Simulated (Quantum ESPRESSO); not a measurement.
# Band extrema and thermoelectric coefficients of Ga4As3P (ordered alloy, x = 0.25, cubic ordering, run in its primitive cell, cell built by hand), part 2 of 7

Aim: where do the bands of Ga4As3P (ordered alloy, x = 0.25, cubic ordering, run in its primitive cell, cell built by hand) have their extrema, how heavy are electrons and holes, and what Seebeck coefficient follows?

Quantum ESPRESSO 7.5; DFT PBEsol, scalar-relativistic, plane waves, GBRV ultrasoft pseudopotentials.

So far, gap on the ground-state mesh (eV): step 2 (a first look on a coarse mesh) 0.765.

The structure was built from a prototype and need not be the compound's stable phase.

## (3) Relaxing the structure

Gaps and masses hang on the geometry, which is therefore relaxed at this level first.

File relax.in:

```
&CONTROL
  calculation   = 'vc-relax'
  prefix        = 'x'
  outdir        = './tmp'
  pseudo_dir    = './pseudo'
  tprnfor       = .true.
  tstress       = .true.
  forc_conv_thr = 2.0d-05
  etot_conv_thr = 1.0d-07
  nstep         = 40
/
&SYSTEM
  ibrav       = 0
  nat         = 8
  ntyp        = 3
  ecutwfc     = 45.0
  ecutrho     = 270.0
  occupations = 'fixed'
  nbnd        = 50
/
&ELECTRONS
  conv_thr         = 1.0d-11
  mixing_beta      = 0.7
  electron_maxstep = 100
/
&IONS
/
&CELL
  press_conv_thr = 0.1
/
ATOMIC_SPECIES
 P      30.9738  P.upf
 As     74.9216  As.upf
 Ga     69.7230  Ga.upf
CELL_PARAMETERS angstrom
     5.602500000    0.000000000    0.000000000
     0.000000000    5.602500000    0.000000000
     0.000000000    0.000000000    5.602500000
ATOMIC_POSITIONS crystal
 P      0.000000000   0.000000000   0.000000000
 As     0.000000000   0.500000000   0.500000000
 As     0.500000000   0.000000000   0.500000000
 As     0.500000000   0.500000000   0.000000000
 Ga     0.250000000   0.250000000   0.250000000
 Ga     0.250000000   0.750000000   0.750000000
 Ga     0.750000000   0.250000000   0.750000000
 Ga     0.750000000   0.750000000   0.250000000
K_POINTS automatic
 4 4 4 0 0 0
```

Command:

```
$ OMP_NUM_THREADS=1 mpirun -n 4 pw.x -nk 4 -in relax.in > relax.out
```

What it wrote:

```text
[banner, memory and clock lines left out]
Program PWSCF v.7.5

     Message from routine setup:
     using ibrav=0 with symmetry is DISCOURAGED, use correct ibrav instead

     G-vector sticks info

     bravais-lattice index     =            0
     lattice parameter (alat)  =      10.5872  a.u.
     unit-cell volume          =    1186.7034 (a.u.)^3
     number of atoms/cell      =            8
     number of atomic types    =            3
     number of electrons       =        96.00
     number of Kohn-Sham states=           50
     kinetic-energy cutoff     =      45.0000  Ry
     charge density cutoff     =     270.0000  Ry
     scf convergence threshold =      1.0E-11
     mixing beta               =       0.7000
     number of iterations used =            8  plain     mixing
     energy convergence thresh.=      1.0E-07
     force convergence thresh. =      2.0E-05
     press convergence thresh. =      1.0E-01
     Exchange-correlation= SLA  PW   PSX  PSC
                           (   1   4  10   8   0   0   0)
     nstep                     =           40

     celldm(1)=  10.587191  celldm(2)=   0.000000  celldm(3)=   0.000000
     celldm(4)=   0.000000  celldm(5)=   0.000000  celldm(6)=   0.000000

     crystal axes: (cart. coord. in units of alat)
               a(1) = (   1.000000   0.000000   0.000000 )
               a(2) = (   0.000000   1.000000   0.000000 )
               a(3) = (   0.000000   0.000000   1.000000 )

     reciprocal axes: (cart. coord. in units 2 pi/alat)
               b(1) = (  1.000000  0.000000  0.000000 )
               b(2) = (  0.000000  1.000000  0.000000 )
               b(3) = (  0.000000  0.000000  1.000000 )

     PseudoPot. # 1 for P  read from file:
     ./pseudo/P.upf
     Pseudo is Ultrasoft + core correction, Zval =  5.0
     Using radial grid of  903 points,  6 beta functions with:
                l(1) =   0
                l(2) =   0
                l(3) =   1
                l(4) =   1
                l(5) =   2
                l(6) =   2
     Q(r) pseudized with  8 coefficients,  rinner =    1.300   1.300   1.300
                                                       1.300   1.300

     PseudoPot. # 2 for As read from file:
     ./pseudo/As.upf
     Pseudo is Ultrasoft + core correction, Zval =  5.0
     Using radial grid of  875 points,  6 beta functions with:
                l(1) =   0
                l(2) =   0
                l(3) =   1
                l(4) =   1
                l(5) =   2
                l(6) =   2
     Q(r) pseudized with  8 coefficients,  rinner =    1.300   1.300   1.300
                                                       1.300   1.300

     PseudoPot. # 3 for Ga read from file:
     ./pseudo/Ga.upf
     Pseudo is Ultrasoft + core correction, Zval = 19.0
     Using radial grid of  871 points,  6 beta functions with:
                l(1) =   0
                l(2) =   0
                l(3) =   1
                l(4) =   1
[...]
Q(r) pseudized with  8 coefficients,  rinner =    1.250   1.250   1.250
                                                       1.250   1.250

     atomic species   valence    mass     pseudopotential
     P                 5.00    30.97380     P ( 1.00)
     As                5.00    74.92160     As( 1.00)
     Ga               19.00    69.72300     Ga( 1.00)

     24 Sym. Ops. (no inversion) found

   Cartesian axes

     site n.     atom                  positions (alat units)
         1        P      tau(   1) = (   0.0000000   0.0000000   0.0000000  )
         2        As     tau(   2) = (   0.0000000   0.5000000   0.5000000  )
         3        As     tau(   3) = (   0.5000000   0.0000000   0.5000000  )
         4        As     tau(   4) = (   0.5000000   0.5000000   0.0000000  )
         5        Ga     tau(   5) = (   0.2500000   0.2500000   0.2500000  )
         6        Ga     tau(   6) = (   0.2500000   0.7500000   0.7500000  )
         7        Ga     tau(   7) = (   0.7500000   0.2500000   0.7500000  )
         8        Ga     tau(   8) = (   0.7500000   0.7500000   0.2500000  )

     number of k points=    10
                       cart. coord. in units 2pi/alat
        k(    1) = (   0.0000000   0.0000000   0.0000000), wk =   0.0312500
        k(    2) = (   0.0000000   0.0000000   0.2500000), wk =   0.1875000
        k(    3) = (   0.0000000   0.0000000  -0.5000000), wk =   0.0937500
        k(    4) = (   0.0000000   0.2500000   0.2500000), wk =   0.3750000
        k(    5) = (   0.0000000   0.2500000  -0.5000000), wk =   0.3750000
        k(    6) = (   0.0000000  -0.5000000  -0.5000000), wk =   0.0937500
        k(    7) = (   0.2500000   0.2500000   0.2500000), wk =   0.2500000
        k(    8) = (   0.2500000   0.2500000  -0.5000000), wk =   0.3750000
        k(    9) = (   0.2500000  -0.5000000  -0.5000000), wk =   0.1875000
        k(   10) = (  -0.5000000  -0.5000000  -0.5000000), wk =   0.0312500

     Dense  grid:    88951 G-vectors     FFT dimensions: (  60,  60,  60)

     Smooth grid:    48489 G-vectors     FFT dimensions: (  45,  45,  45)

     Initial potential from superposition of free atoms

     starting charge      91.9991, renormalised to      96.0000
     Starting wfcs are   64 randomized atomic wfcs

     per-process dynamical memory:    85.7 Mb

     Self-consistent Calculation

     iteration #  1     ecut=    45.00 Ry     beta= 0.70
     Davidson diagonalization with overlap
     ethr =  1.00E-02,  avg # of iterations =  3.2

     total energy              =   -1778.60734018 Ry
     estimated scf accuracy    <      26.11833573 Ry

     iteration #  2     ecut=    45.00 Ry     beta= 0.70
     Davidson diagonalization with overlap
     ethr =  1.00E-02,  avg # of iterations =  3.2

     total energy              =   -1792.76831053 Ry
     estimated scf accuracy    <      25.35481892 Ry

     iteration #  3     ecut=    45.00 Ry     beta= 0.70
     Davidson diagonalization with overlap
     ethr =  1.00E-02,  avg # of iterations =  2.6

     total energy              =   -1795.51540557 Ry
     estimated scf accuracy    <       1.66077673 Ry

     iteration #  4     ecut=    45.00 Ry     beta= 0.70
     Davidson diagonalization with overlap
     ethr =  1.73E-03,  avg # of iterations =  2.2

     total energy              =   -1795.52704339 Ry
     estimated scf accuracy    <       0.32261312 Ry

     iteration #  5     ecut=    45.00 Ry     beta= 0.70
     Davidson diagonalization with overlap
     ethr =  3.36E-04,  avg # of iterations =  2.8

     total energy              =   -1795.58093340 Ry
     estimated scf accuracy    <       0.01335560 Ry

[...]
./pseudo/Ga.upf
     Pseudo is Ultrasoft + core correction, Zval = 19.0
     Using radial grid of  871 points,  6 beta functions with:
                l(1) =   0
                l(2) =   0
                l(3) =   1
                l(4) =   1
                l(5) =   2
                l(6) =   2
     Q(r) pseudized with  8 coefficients,  rinner =    1.250   1.250   1.250
[...]
atomic species   valence    mass     pseudopotential
     P                 5.00    30.97380     P ( 1.00)
     As                5.00    74.92160     As( 1.00)
     Ga               19.00    69.72300     Ga( 1.00)

     24 Sym. Ops. (no inversion) found

   Cartesian axes

     site n.     atom                  positions (alat units)
         1        P      tau(   1) = (   0.0000000   0.0000000   0.0000000  )
         2        As     tau(   2) = (   0.0000000   0.4995730   0.4995730  )
         3        As     tau(   3) = (   0.4995730   0.0000000   0.4995730  )
         4        As     tau(   4) = (   0.4995730   0.4995730   0.0000000  )
         5        Ga     tau(   5) = (   0.2450983   0.2450983   0.2450983  )
         6        Ga     tau(   6) = (   0.2450983   0.7540477   0.7540477  )
         7        Ga     tau(   7) = (   0.7540477   0.2450983   0.7540477  )
         8        Ga     tau(   8) = (   0.7540477   0.7540477   0.2450983  )

     number of k points=    10
                       cart. coord. in units 2pi/alat
        k(    1) = (   0.0000000   0.0000000   0.0000000), wk =   0.0312500
        k(    2) = (   0.0000000   0.0000000   0.2502137), wk =   0.1875000
        k(    3) = (   0.0000000   0.0000000  -0.5004274), wk =   0.0937500
        k(    4) = (   0.0000000   0.2502137   0.2502137), wk =   0.3750000
        k(    5) = (   0.0000000   0.2502137  -0.5004274), wk =   0.3750000
        k(    6) = (   0.0000000  -0.5004274  -0.5004274), wk =   0.0937500
        k(    7) = (   0.2502137   0.2502137   0.2502137), wk =   0.2500000
        k(    8) = (   0.2502137   0.2502137  -0.5004274), wk =   0.3750000
        k(    9) = (   0.2502137  -0.5004274  -0.5004274), wk =   0.1875000
        k(   10) = (  -0.5004274  -0.5004274  -0.5004274), wk =   0.0312500

     Dense  grid:    88663 G-vectors     FFT dimensions: (  60,  60,  60)

     Smooth grid:    48489 G-vectors     FFT dimensions: (  45,  45,  45)

     Initial potential from superposition of free atoms

     starting charge      91.9991, renormalised to      96.0000
     Starting wfcs are   64 randomized atomic wfcs

     per-process dynamical memory:    94.8 Mb

     Self-consistent Calculation

[...]
c_bands:  1 eigenvalues not converged
[...]
total energy              =   -1795.59014227 Ry
[...]
iteration # 10     ecut=    45.00 Ry     beta= 0.70
     Davidson diagonalization with overlap
     ethr =  5.92E-09,  avg # of iterations =  7.1

     total energy              =   -1795.59014858 Ry
     estimated scf accuracy    <       0.00000113 Ry

     iteration # 11     ecut=    45.00 Ry     beta= 0.70
     Davidson diagonalization with overlap
     ethr =  1.18E-09,  avg # of iterations =  3.5

     total energy              =   -1795.59014880 Ry
     estimated scf accuracy    <       0.00000003 Ry

     iteration # 12     ecut=    45.00 Ry     beta= 0.70
     Davidson diagonalization with overlap
     ethr =  2.61E-11,  avg # of iterations =  8.1

     total energy              =   -1795.59014885 Ry
     estimated scf accuracy    <       0.00000003 Ry

     iteration # 13     ecut=    45.00 Ry     beta= 0.70
     Davidson diagonalization with overlap
     ethr =  2.61E-11,  avg # of iterations =  2.2

     total energy              =   -1795.59014885 Ry
     estimated scf accuracy    <          1.4E-09 Ry

     iteration # 14     ecut=    45.00 Ry     beta= 0.70
     Davidson diagonalization with overlap
     ethr =  1.45E-12,  avg # of iterations =  4.6

     total energy              =   -1795.59014885 Ry
     estimated scf accuracy    <          3.5E-11 Ry

     iteration # 15     ecut=    45.00 Ry     beta= 0.70
     Davidson diagonalization with overlap
     ethr =  1.00E-13,  avg # of iterations =  6.0

     total energy              =   -1795.59014885 Ry
     estimated scf accuracy    <          4.7E-12 Ry

     iteration # 16     ecut=    45.00 Ry     beta= 0.70
     Davidson diagonalization with overlap
     ethr =  1.00E-13,  avg # of iterations =  1.0

     total energy              =   -1795.59014885 Ry
     estimated scf accuracy    <          4.7E-13 Ry

     iteration # 17     ecut=    45.00 Ry     beta= 0.70
     Davidson diagonalization with overlap
     ethr =  1.00E-13,  avg # of iterations =  1.0

     End of self-consistent calculation

          k = 0.0000 0.0000 0.0000 (  6031 PWs)   bands (ev):

[...]
k = 0.0000 0.0000 0.2502 (  6023 PWs)   bands (ev):

[...]
k = 0.0000 0.0000-0.5004 (  6062 PWs)   bands (ev):

[...]
9.1469   9.3427

          k = 0.0000 0.2502 0.2502 (  6016 PWs)   bands (ev):

[...]
9.1949   9.6946

          k = 0.0000 0.2502-0.5004 (  6042 PWs)   bands (ev):

[...]
10.1943  10.4927

          k = 0.0000-0.5004-0.5004 (  6088 PWs)   bands (ev):

[...]
9.8833  10.0388

          k = 0.2502 0.2502 0.2502 (  6007 PWs)   bands (ev):

[...]
8.8503   9.4238

          k = 0.2502 0.2502-0.5004 (  6022 PWs)   bands (ev):

[...]
9.5483   9.6747

          k = 0.2502-0.5004-0.5004 (  6000 PWs)   bands (ev):

[...]
-3.6930  -3.6930  -3.6851  -3.3985   0.9855   0.9855   1.0038   1.2151
     4.8063   4.9352   4.9352   5.1251   5.9818   5.9818   6.2011   6.3410
     9.3749   9.4895

          k =-0.5004-0.5004-0.5004 (  6008 PWs)   bands (ev):

   -86.7641 -86.7641 -86.7641 -86.7636 -86.7636 -86.7636 -86.7635 -86.7635
   -86.7548 -86.7545 -86.7545 -86.7545  -7.4662  -7.4662  -7.4662  -7.4616
    -7.3616  -7.3616  -7.3616  -7.3596  -7.3596  -7.3596  -7.3582  -7.3582
    -7.2916  -7.2916  -7.2910  -7.2910  -7.2910  -7.2882  -7.2882  -7.2882
    -3.6183  -3.6183  -3.6183  -3.3156   0.5487   0.5487   0.5487   0.7935
     5.9254   5.9254   5.9254   6.2584   6.2584   6.2584   6.3796   6.3796
     8.3849   8.3858

     highest occupied, lowest unoccupied level (ev):     7.3237    8.0824

!    total energy              =   -1795.59014885 Ry
     estimated scf accuracy    <          3.2E-14 Ry

     The total energy is the sum of the following terms:
     one-electron contribution =   -1617.62078012 Ry
     hartree contribution      =     840.35135370 Ry
     xc contribution           =    -291.84203430 Ry
     ewald contribution        =    -726.47868814 Ry

     convergence has been achieved in  17 iterations

     Forces acting on atoms (cartesian axes, Ry/au):

     atom    1 type  1   force =     0.00000000    0.00000000    0.00000000
     atom    2 type  2   force =     0.00000000    0.00000000    0.00000000
     atom    3 type  2   force =     0.00000000    0.00000000    0.00000000
     atom    4 type  2   force =     0.00000000    0.00000000    0.00000000
     atom    5 type  3   force =    -0.00000390   -0.00000390   -0.00000390
     atom    6 type  3   force =    -0.00000390    0.00000390    0.00000390
     atom    7 type  3   force =     0.00000390   -0.00000390    0.00000390
     atom    8 type  3   force =     0.00000390    0.00000390   -0.00000390

     Total force =     0.000014     Total SCF correction =     0.000001

     Computing stress (Cartesian axis) and pressure

          total   stress  (Ry/bohr**3)                   (kbar)     P=       -0.11
  -0.00000074   0.00000000   0.00000000           -0.11        0.00        0.00
   0.00000000  -0.00000074   0.00000000            0.00       -0.11        0.00
   0.00000000   0.00000000  -0.00000074            0.00        0.00       -0.11

     XML data file, charge density, pseudopotentials, collected wavefunctions
```

Wall time 6.5 min (4 MPI ranks of Arm Neoverse N1, shared host); peak memory 0.21 GiB; 26 min of CPU time.

Relaxation path:

```
step  energy less that of the first step (eV)  largest force (eV/Å)  volume (Å³)
   1                                   0.0000                0.6109       175.85
   2                                  -0.0267                0.4474       175.78
   3                                  -0.0510                0.1951       175.61
   4                                  -0.0566                0.0073       175.42
   5                                  -0.0566                0.0002       175.41
   6                                  -0.0566                0.0002       175.40
   7                                  -0.0549                0.0002       175.40
```

```
conventional cell, symmetrised  before  after  change
                         a (Å)   5.603  5.598  -0.1 %
                         b (Å)   5.603  5.598  -0.1 %
                         c (Å)   5.603  5.598  -0.1 %
              volume (Å³/atom)   21.98  21.93  -0.3 %
```

The atoms that moved most (Å, as changes of fractional coordinates times the final cell):

```
atom      dx      dy      dz  length
 Ga7   0.026  -0.026   0.026   0.045
 Ga6  -0.026   0.026   0.026   0.045
 Ga8   0.026   0.026  -0.026   0.045
 Ga5  -0.026  -0.026  -0.026   0.045
```

This step gave:

```yaml
free_energy: -24430.2485 eV
energy_per_atom: -3053.7811 eV
volume_per_atom: 21.93 Å³
pressure: -0.01100 GPa
gap_on_the_ground_state_mesh: 0.7587 eV
```

The relaxation ends with a largest force of 1.7e-4 eV/Å.

(Part 2 of 7 ends here.)

[Launcher and loader lines and one remark on files are left out of these logs.]

[Logs are printed without paths, hosts, clocks, repeated set-up lines and the standing remarks that a program may print on its own settings, such as how far it seeks lower states.]

[Hosts, paths, dates, database ids (printed as entryN), source tags and the programs' standing remarks are cut or masked in the printed files.]
